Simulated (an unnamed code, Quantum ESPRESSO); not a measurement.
# 1T-HfS2, 1 layer against a metal electrode: the electrode's level over the Fermi level at a withheld member of a series

How the rows were computed: Quantum ESPRESSO 7.5, PBE, GBRV ultrasoft. The slab is relaxed neutral under PBE-D3(BJ), then held. ESM with bc3: vacuum below and a metal electrode about 6 Å above the top atoms. Fermi-Dirac smearing of 0.004 Ry and a dense mesh. Charges are set per cell from the starting area. The series steps the charge of the slab (positive: electrons removed).

```tsv
charge of the slab	electrode's level over the Fermi level (eV)
1 ×10¹³ e/cm²	7.335
2 ×10¹³ e/cm²	8.354
3 ×10¹³ e/cm²	9.359
4.5 ×10¹³ e/cm²	10.859
6 ×10¹³ e/cm²	12.355
7 ×10¹³ e/cm²	13.349
```

To predict: What is the electrode's level over the Fermi level at 8 ×10¹³ e/cm²?

**Worked estimate.** The rows at 6 ×10¹³ e/cm² and 7 ×10¹³ e/cm² give a slope of (13.349 − (12.355))/(7 − (6)) = 0.994, so a straight line gives 14.343 eV. A parabola through these and the row at 4.5 ×10¹³ e/cm² gives 14.340 eV.

What the calculation gave: 14.342 eV. The line misses by +0.001 and the parabola by −0.002 eV. Both misses are under 5 % of the step from the nearer row.

**Limits.** Vacuum fills the gap; ions don't answer the charge; added electrons can spill towards the electrode at the most negative charges. Charges count on the starting cell, which the relaxation changed by some per cent. Members without a usable value, or on the other side of zero field or charge, are not listed.

Measured cost of this study's runs, whether or not they are used above (Quantum ESPRESSO's pw.x, SCF, PBE, HfS2, 3 atoms, k-mesh 24×24×1, cutoff 40 Ry): 10 runs, 76 s to 2.1 min each, on 4 MPI ranks of Arm Neoverse V1, shared host.

[Logs are printed without paths, hosts, clocks, repeated set-up lines and the standing remarks that a program may print on its own settings, such as how far it seeks lower states.]
